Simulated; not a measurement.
# I(V) of Pd(111) / 5.0 Å / 2 layers Al(111) / 4.5 Å / Pd(111), part 2 of 2

How does Pd(111) / 5.0 Å / 2 layers Al(111) / 4.5 Å / Pd(111) conduct as the bias rises, and where does the voltage fall?

unnamed code; plane-wave DFT, PBE, PAW files; density and current solved under bias between two reservoirs (Landauer), atoms on ideal sites; PAW set soft_1.

So far. Step 2 (With a voltage probe of 50 meV): The biased cycles converged, and the potential of a lead differs from one period to the next by at most 29 meV, within some hundredths of an eV as wanted.

### Step 3. Coherent transport alone

The probe is taken away, which leaves coherent transport: elastic scattering and the film's resonances stay, the loss of phase and energy in the film goes, and states bound in the film are filled by rule, by the side they lie on.

The input, input.yaml:

```yaml
crystal:
  lattice:
    - [2.7505039575, 0.0, 0.0]
    - [-1.3752519787, 2.3820063004, 0.0]
    - [0.0, 0.0, 70.9465679958]
  atoms:
    - { symbol: Pd, position: [0.0, 0.0, 0.0986658016] }
    - { symbol: Pd, position: [0.3333333333, 0.6666666667, 0.1303202866] }
    - { symbol: Pd, position: [0.6666666667, 0.3333333333, 0.1619747717] }
    - { symbol: Pd, position: [0.0, 0.0, 0.1936292568] }
    - { symbol: Pd, position: [0.3333333333, 0.6666666667, 0.2252837418] }
    - { symbol: Pd, position: [0.6666666667, 0.3333333333, 0.2569382269] }
    - { symbol: Pd, position: [0.0, 0.0, 0.288592712] }
    - { symbol: Pd, position: [0.3333333333, 0.6666666667, 0.320247197] }
    - { symbol: Pd, position: [0.6666666667, 0.3333333333, 0.3519016821] }
    - { symbol: Pd, position: [0.0, 0.0, 0.3835561672] }
    - { symbol: Pd, position: [0.3333333333, 0.6666666667, 0.4152106522] }
    - { symbol: Al, position: [0.6666666667, 0.3333333333, 0.4856862248] }
    - { symbol: Al, position: [0.0, 0.0, 0.5213613325] }
    - { symbol: Pd, position: [0.0, 0.0, 0.5847893478] }
    - { symbol: Pd, position: [0.3333333333, 0.6666666667, 0.6164438328] }
    - { symbol: Pd, position: [0.6666666667, 0.3333333333, 0.6480983179] }
    - { symbol: Pd, position: [0.0, 0.0, 0.679752803] }
    - { symbol: Pd, position: [0.3333333333, 0.6666666667, 0.711407288] }
    - { symbol: Pd, position: [0.6666666667, 0.3333333333, 0.7430617731] }
    - { symbol: Pd, position: [0.0, 0.0, 0.7747162582] }
    - { symbol: Pd, position: [0.3333333333, 0.6666666667, 0.8063707432] }
    - { symbol: Pd, position: [0.6666666667, 0.3333333333, 0.8380252283] }
    - { symbol: Pd, position: [0.0, 0.0, 0.8696797134] }
    - { symbol: Pd, position: [0.3333333333, 0.6666666667, 0.9013341984] }
kpoints:
  mp_grid: { grid: [8, 8, 1] }
hamiltonian:
  xc: pbe
  pseudopotentials: { kind: paw, paw: { folder: soft_1 } }
scf:
  occupations: { method: fermi_dirac, width: 0.1 }
  max_iter: 80
output:
  current_voltage:
    leads: [[4, 5], [17, 18]]
    bias: [0.5]
    kmesh: [16, 16]
    de: 0.036
    electrode_ends: [10, 13]
  write_potential: true
  write_density: true
  volumetric_format: npy
```

Command:

```bash
$ dft run input.yaml --threads 4 --pin off --max-ram 15360MiB --backend cpu --events-out ev --progress --plain --runs-dir out
```

Numbers of over 12 decimals in the logs are rounded to 6 here.

The log of the run:

```text
[...]
Crystal: 24 atoms, lattice volume = 464.822 Å³
Basis set: ecut = 420 eV, 9087 PW (Γ)
Bands: 242, of which v1, the nominal top of the filled ones, is band 201 counted from 1 (200 counted from 0)
Symmetry: 6 space group operations
[...]
k-points: 10 of 64 (time reversal used)
[...]
SCF iter   1: F=—  HF=-154504.295954 eV  |F-HF|=—  |Δ(HF+E_count)|=         —  Δρ=1.51e-1  dr2=1.38e3  ethr=3.10e-3  ⟨swp⟩=6.6  Hψ=10202  notcnv=0  defer=54
[...]
SCF iter  13: F=-154476.482528 eV  HF=-154476.482528 eV  |F-HF|=6.80e-8  |Δ(HF+E_count)|=   5.99e-8  Δρ=1.86e-6  dr2=7.07e-8  ethr=2.49e-11  ⟨swp⟩=11.2  Hψ=10256  notcnv=0
SCF 1 converged in 13 iterations: F = -154476.482528 eV  dr2 = 7.07e-8
[...]
bias +0 V, iteration  1: dr2 2.49e-1 eV, mean Fermi level 13.1501 eV
bias +0 V, iteration  2: dr2 5.80e-3 eV, mean Fermi level 13.1479 eV
bias +0 V, iteration  3: dr2 2.77e-3 eV, mean Fermi level 13.1502 eV
bias +0 V, iteration  4: dr2 3.05e-4 eV, mean Fermi level 13.1494 eV
bias +0 V, iteration  5: dr2 7.21e-5 eV, mean Fermi level 13.1498 eV
bias +0 V, iteration  6: dr2 9.48e-6 eV, mean Fermi level 13.1498 eV
bias +0 V, iteration  7: dr2 1.56e-6 eV, mean Fermi level 13.1498 eV
bias +0 V, iteration  8: dr2 3.90e-7 eV, mean Fermi level 13.1497 eV
bias +0 V, iteration  9: dr2 7.00e-8 eV, mean Fermi level 13.1497 eV
bias +0.5 V, iteration  1: dr2 2.83e3 eV, mean Fermi level 13.2046 eV
bias +0.5 V, iteration  2: dr2 6.15e2 eV, mean Fermi level 13.1594 eV
bias +0.5 V, iteration  3: dr2 1.49e1 eV, mean Fermi level 13.1561 eV
bias +0.5 V, iteration  4: dr2 2.07e0 eV, mean Fermi level 13.1618 eV
bias +0.5 V, iteration  5: dr2 1.10e-1 eV, mean Fermi level 13.1587 eV
bias +0.5 V, iteration  6: dr2 4.95e-2 eV, mean Fermi level 13.1638 eV
bias +0.5 V, iteration  7: dr2 2.51e-2 eV, mean Fermi level 13.1644 eV
bias +0.5 V, iteration  8: dr2 1.48e-2 eV, mean Fermi level 13.1698 eV
bias +0.5 V, iteration  9: dr2 1.14e-2 eV, mean Fermi level 13.1674 eV
bias +0.5 V, iteration 10: dr2 6.55e-4 eV, mean Fermi level 13.1690 eV
bias +0.5 V, iteration 11: dr2 5.20e-4 eV, mean Fermi level 13.1683 eV
bias +0.5 V, iteration 12: dr2 3.46e-4 eV, mean Fermi level 13.1692 eV
bias +0.5 V, iteration 13: dr2 1.14e-5 eV, mean Fermi level 13.1688 eV
bias +0.5 V, iteration 14: dr2 1.78e-5 eV, mean Fermi level 13.1688 eV
bias +0.5 V, iteration 15: dr2 8.64e-6 eV, mean Fermi level 13.1688 eV
bias +0.5 V, iteration 16: dr2 1.91e-6 eV, mean Fermi level 13.1688 eV
bias +0.5 V, iteration 17: dr2 3.75e-7 eV, mean Fermi level 13.1688 eV
bias +0.5 V, iteration 18: dr2 1.46e-7 eV, mean Fermi level 13.1688 eV
bias +0.5 V, iteration 19: dr2 1.07e-8 eV, mean Fermi level 13.1688 eV
transmission: 123 of 1230 steps passed
transmission: 246 of 1230 steps passed
[...]
transmission: 1230 of 1230 steps passed
[...]
SCF converged after 13 iterations
Free energy (F): -154476.482528 eV
[...]
Internal energy: -154475.066560 eV  (E = F + TS)
E sigma→0 (E₀):  -154475.774544 eV
Entropy (-TS):   -1.415968 eV (-58.999 meV/atom)
Fermi energy:    13.146425 eV
[...]
--- Band table (eV; the first three rows and the last of 10) ---
  k-point 0: bands = [... 197 lower, 12.3997, 12.3997, 12.4000, 12.4000, 12.4535, 12.4991, 12.6410, 12.6410, ... 37 higher]
  k-point 1: bands = [... 197 lower, 12.1865, 12.2097, 12.2145, 12.2147, 12.4216, 12.4219, 12.4912, 12.5132, ... 37 higher]
  k-point 2: bands = [... 197 lower, 12.3510, 12.3511, 12.4743, 12.4744, 12.5992, 12.6217, 12.6830, 12.6833, ... 37 higher]
  k-point 9: bands = [... 197 lower, 13.0195, 13.0854, 13.0855, 13.0990, 13.0992, 14.5026, 16.4757, 17.2624, ... 37 higher]
--- Current–voltage curve ---
[...]
electrodes : end at 29.46 and 41.49 Å
  density    : 274 bands, filled at a thermal energy of 1.000e-1 eV; current at 300 K
[...]
At 0 V the conductance is 1.1749e-6 S, 1.7932e13 S/m².
  At 0.5 V, more electrons lie in bound states, which couple to no lead and are filled by their side, than have moved since 0 V: before a thin film that holds them the field can be low. See output.current_voltage.electrode_ends.
```

Wall time 12 min (4 threads of Arm Neoverse N1, shared host); peak memory 3.1 GiB.

This step gave:

```yaml
conductance_at_0_v: 1.79e13 S/m²
conductance_at_0_v_per_cell: 0.01516 G₀
current_at_0p5_v: 5.66e-7 A
voltage_drop_at_0p5_v: 0.4958 V
i_v_at_the_lowest_positive_bias_per_cell: 0.01460 G₀
```

Cell area 6.552 Å². The current through one cell, I by bias:

```
bias (V)  current through one cell, I (μA)
   0.000                                 0
   0.500                             0.566
```

Curves for up to five of the biases; the window between the two Fermi levels is ±V/2. The transmission per spin, zone mean by energy, zero at the mean Fermi level; read off at these points:

```
energy (eV)      0 V    0.5 V
     -0.540        -   0.0189
     -0.504        -   0.0228
     -0.468        -   0.0234
     -0.432        -   0.0318
     -0.396        -   0.0423
     -0.360        -   0.0618
     -0.324        -   0.0302
     -0.288   0.0313   0.0189
     -0.252   0.0318   0.0161
     -0.216   0.0177   0.0130
     -0.180   0.0452   0.0173
     -0.144   0.0164   0.0466
     -0.108   0.0115   0.0116
     -0.072  0.00951   0.0119
     -0.036   0.0102   0.0106
      0.000   0.0124   0.0100
      0.036   0.0211  0.00950
      0.072   0.0197  0.00950
      0.108   0.0103  0.00966
      0.144  0.00817  0.00920
      0.180  0.00794  0.00957
      0.216  0.00841  0.00997
      0.252  0.00899   0.0105
      0.288  0.00960   0.0114
      0.324        -   0.0128
      0.360        -   0.0154
      0.396        -   0.0211
      0.432        -   0.0233
      0.468        -   0.0196
      0.504        -   0.0188
      0.540        -   0.0195
```

Table of open channels of the leads at 0 V, zone mean by energy, zero at the Fermi level:

```
energy (eV)  channels left  channels right
     -0.288           1.95            1.95
     -0.252           1.95            1.95
     -0.216           1.97            1.97
     -0.180           1.92            1.92
     -0.144           1.83            1.83
     -0.108           1.78            1.78
     -0.072           1.59            1.59
     -0.036           1.41            1.41
      0.000           1.18            1.18
      0.036           1.11            1.11
      0.072          0.988           0.988
      0.108          0.965           0.965
      0.144           1.01            1.01
      0.180          0.777           0.777
      0.216          0.754           0.754
      0.252          0.648           0.648
      0.288          0.496           0.496
```

The Hartree potential energy less that at 0 V, planar mean, 0.5 V by z:

```
z (Å)  Hartree potential energy less that at 0 V, planar mean, 0.5 V (eV)
  0.0                                                              0.0154
  2.5                                                               0.131
  5.0                                                               0.243
  7.5                                                               0.269
 10.0                                                               0.269
 12.5                                                               0.269
 15.0                                                               0.268
 17.5                                                               0.267
 20.0                                                               0.267
 22.5                                                               0.268
 25.0                                                               0.268
 27.5                                                               0.268
 30.0                                                               0.269
 32.5                                                             -0.0494
 35.0                                                              -0.180
 37.5                                                              -0.173
 40.0                                                              -0.216
 42.5                                                              -0.227
 45.0                                                              -0.228
 47.5                                                              -0.228
 50.0                                                              -0.229
 52.5                                                              -0.230
 55.0                                                              -0.231
 57.5                                                              -0.231
 60.0                                                              -0.231
 62.5                                                              -0.232
 65.0                                                              -0.229
 67.5                                                              -0.143
 70.0                                                             -0.0282
```

The conductance at 0 V is 1.8e13 S/m², 12 % under the 2.0e13 S/m² of the last finished run.

### Step 4. Summary of results

```json
{
  "conductance at 0 V, with the probe": "2.0e13 S/m²",
  "current density at 0.5 V, with the probe": "1.05e13 A/m²",
  "voltage drop at 0.5 V, with the probe": "0.495 V"
}
```

What this shows: With the voltage probe the junction passes 1.1e13 A/m² at 0.5 V and has a conductance of 2.0e13 S/m² at 0 V. With 0.017 G0 per surface cell the junction is in the tunnelling regime. 99.0 % of the bias falls between the cuts in the two leads at 0.5 V, the rest at the reservoirs. On every other k-point the current with the probe differs by up to 22 % (at 0.5 V), so the mesh isn't converged. On every other k-point the current without the probe differs by up to 33 % (at 0.5 V), so the mesh isn't converged. With the voltage probe the current at 0.5 V is 1.22 times that of coherent transport alone, a difference no larger than the currents' own change on the half mesh. Al(111) is compressed by 3.9 % in plane to fit Pd(111), at its own atomic volume.

[Logs are printed without paths, hosts, clocks, repeated set-up lines and the standing remarks that a program may print on its own settings, such as how far it seeks lower states.]

[Hosts, paths, dates, database ids (printed as entryN), source tags and the programs' standing remarks are cut or masked in the printed files.]
